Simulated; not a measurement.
Computed results, one entry a study.

### PrTi2Fe2, from a guessed structure to a relaxed one

It takes space group I4/mmm (No. 139, tetragonal). The conventional cell has a = 4.076 Å, b = 4.076 Å, c = 10.168 Å, α = 90.00°, β = 90.00°, γ = 90.00°. Nearest to Pr lie 8 Ti at 3.22 Å and 8 Fe at 3.26 Å. Fe has 4 Ti at 2.32 Å and 4 Fe at 2.88 Å and 4 Pr at 3.26 Å nearest. Nearest to Ti lie 4 Fe at 2.32 Å and 1 Ti at 2.86 Å and 4 Pr at 3.22 Å. Farther neighbours are not listed.

```
method               : DFT, PBEsol, plane-wave PAW, default files, scalar-relativistic, ferromagnetic start, cell and ions relaxed at zero pressure (and 1 further level or step)
program              : unnamed code
settings of one run  : cutoff 420 eV, 9×9×9 k-mesh, Fermi-Dirac occupations, smearing width 0.05 eV, collinear spin, starting moments 2 3 3 1 1 μB
cost                 : 2 runs, 62 s in all on 4 threads of AMD EPYC 9R45 (Zen 5), shared host (the runs of this entry)
notes                : In doubt: a part-filled 4f shell, where there is one, can sit in one of many states, so energies may not be the lowest and differences between runs may mislead; derivatives with an open 4f shell can jump between states, which bears on forces and vibrations. The run is spin-polarised, with a total moment of 3.17 μB a cell (absolute 3.26). The program’s warnings: given moment on shells. The f shell may be open and has no Hubbard U, so its place in energy and the volume are uncertain. Bands cross the Fermi level, so it is a metal or semimetal at this level. Spin-orbit coupling is left out, which can matter for elements this heavy.
space group, relaxed : I4/mmm
conventional cell    : a = 4.076, b = 4.076, c = 10.168 Å; α = 90.0°, β = 90.0°, γ = 90.0°
volume per atom      : 16.90 Å³ (guess 17.27)
total moment         : 3.17 μB in the cell of 5 atoms
```

PrTi2Fe2 relaxes to I4/mmm with a = 4.076, b = 4.076 and c = 10.168 Å. The guessed volume was 2 % too large.

[Logs are printed without paths, hosts, clocks, repeated set-up lines and the standing remarks that a program may print on its own settings, such as how far it seeks lower states.]

[Hosts, paths, dates, database ids (printed as entryN), source tags and the programs' standing remarks are cut or masked in the printed files.]
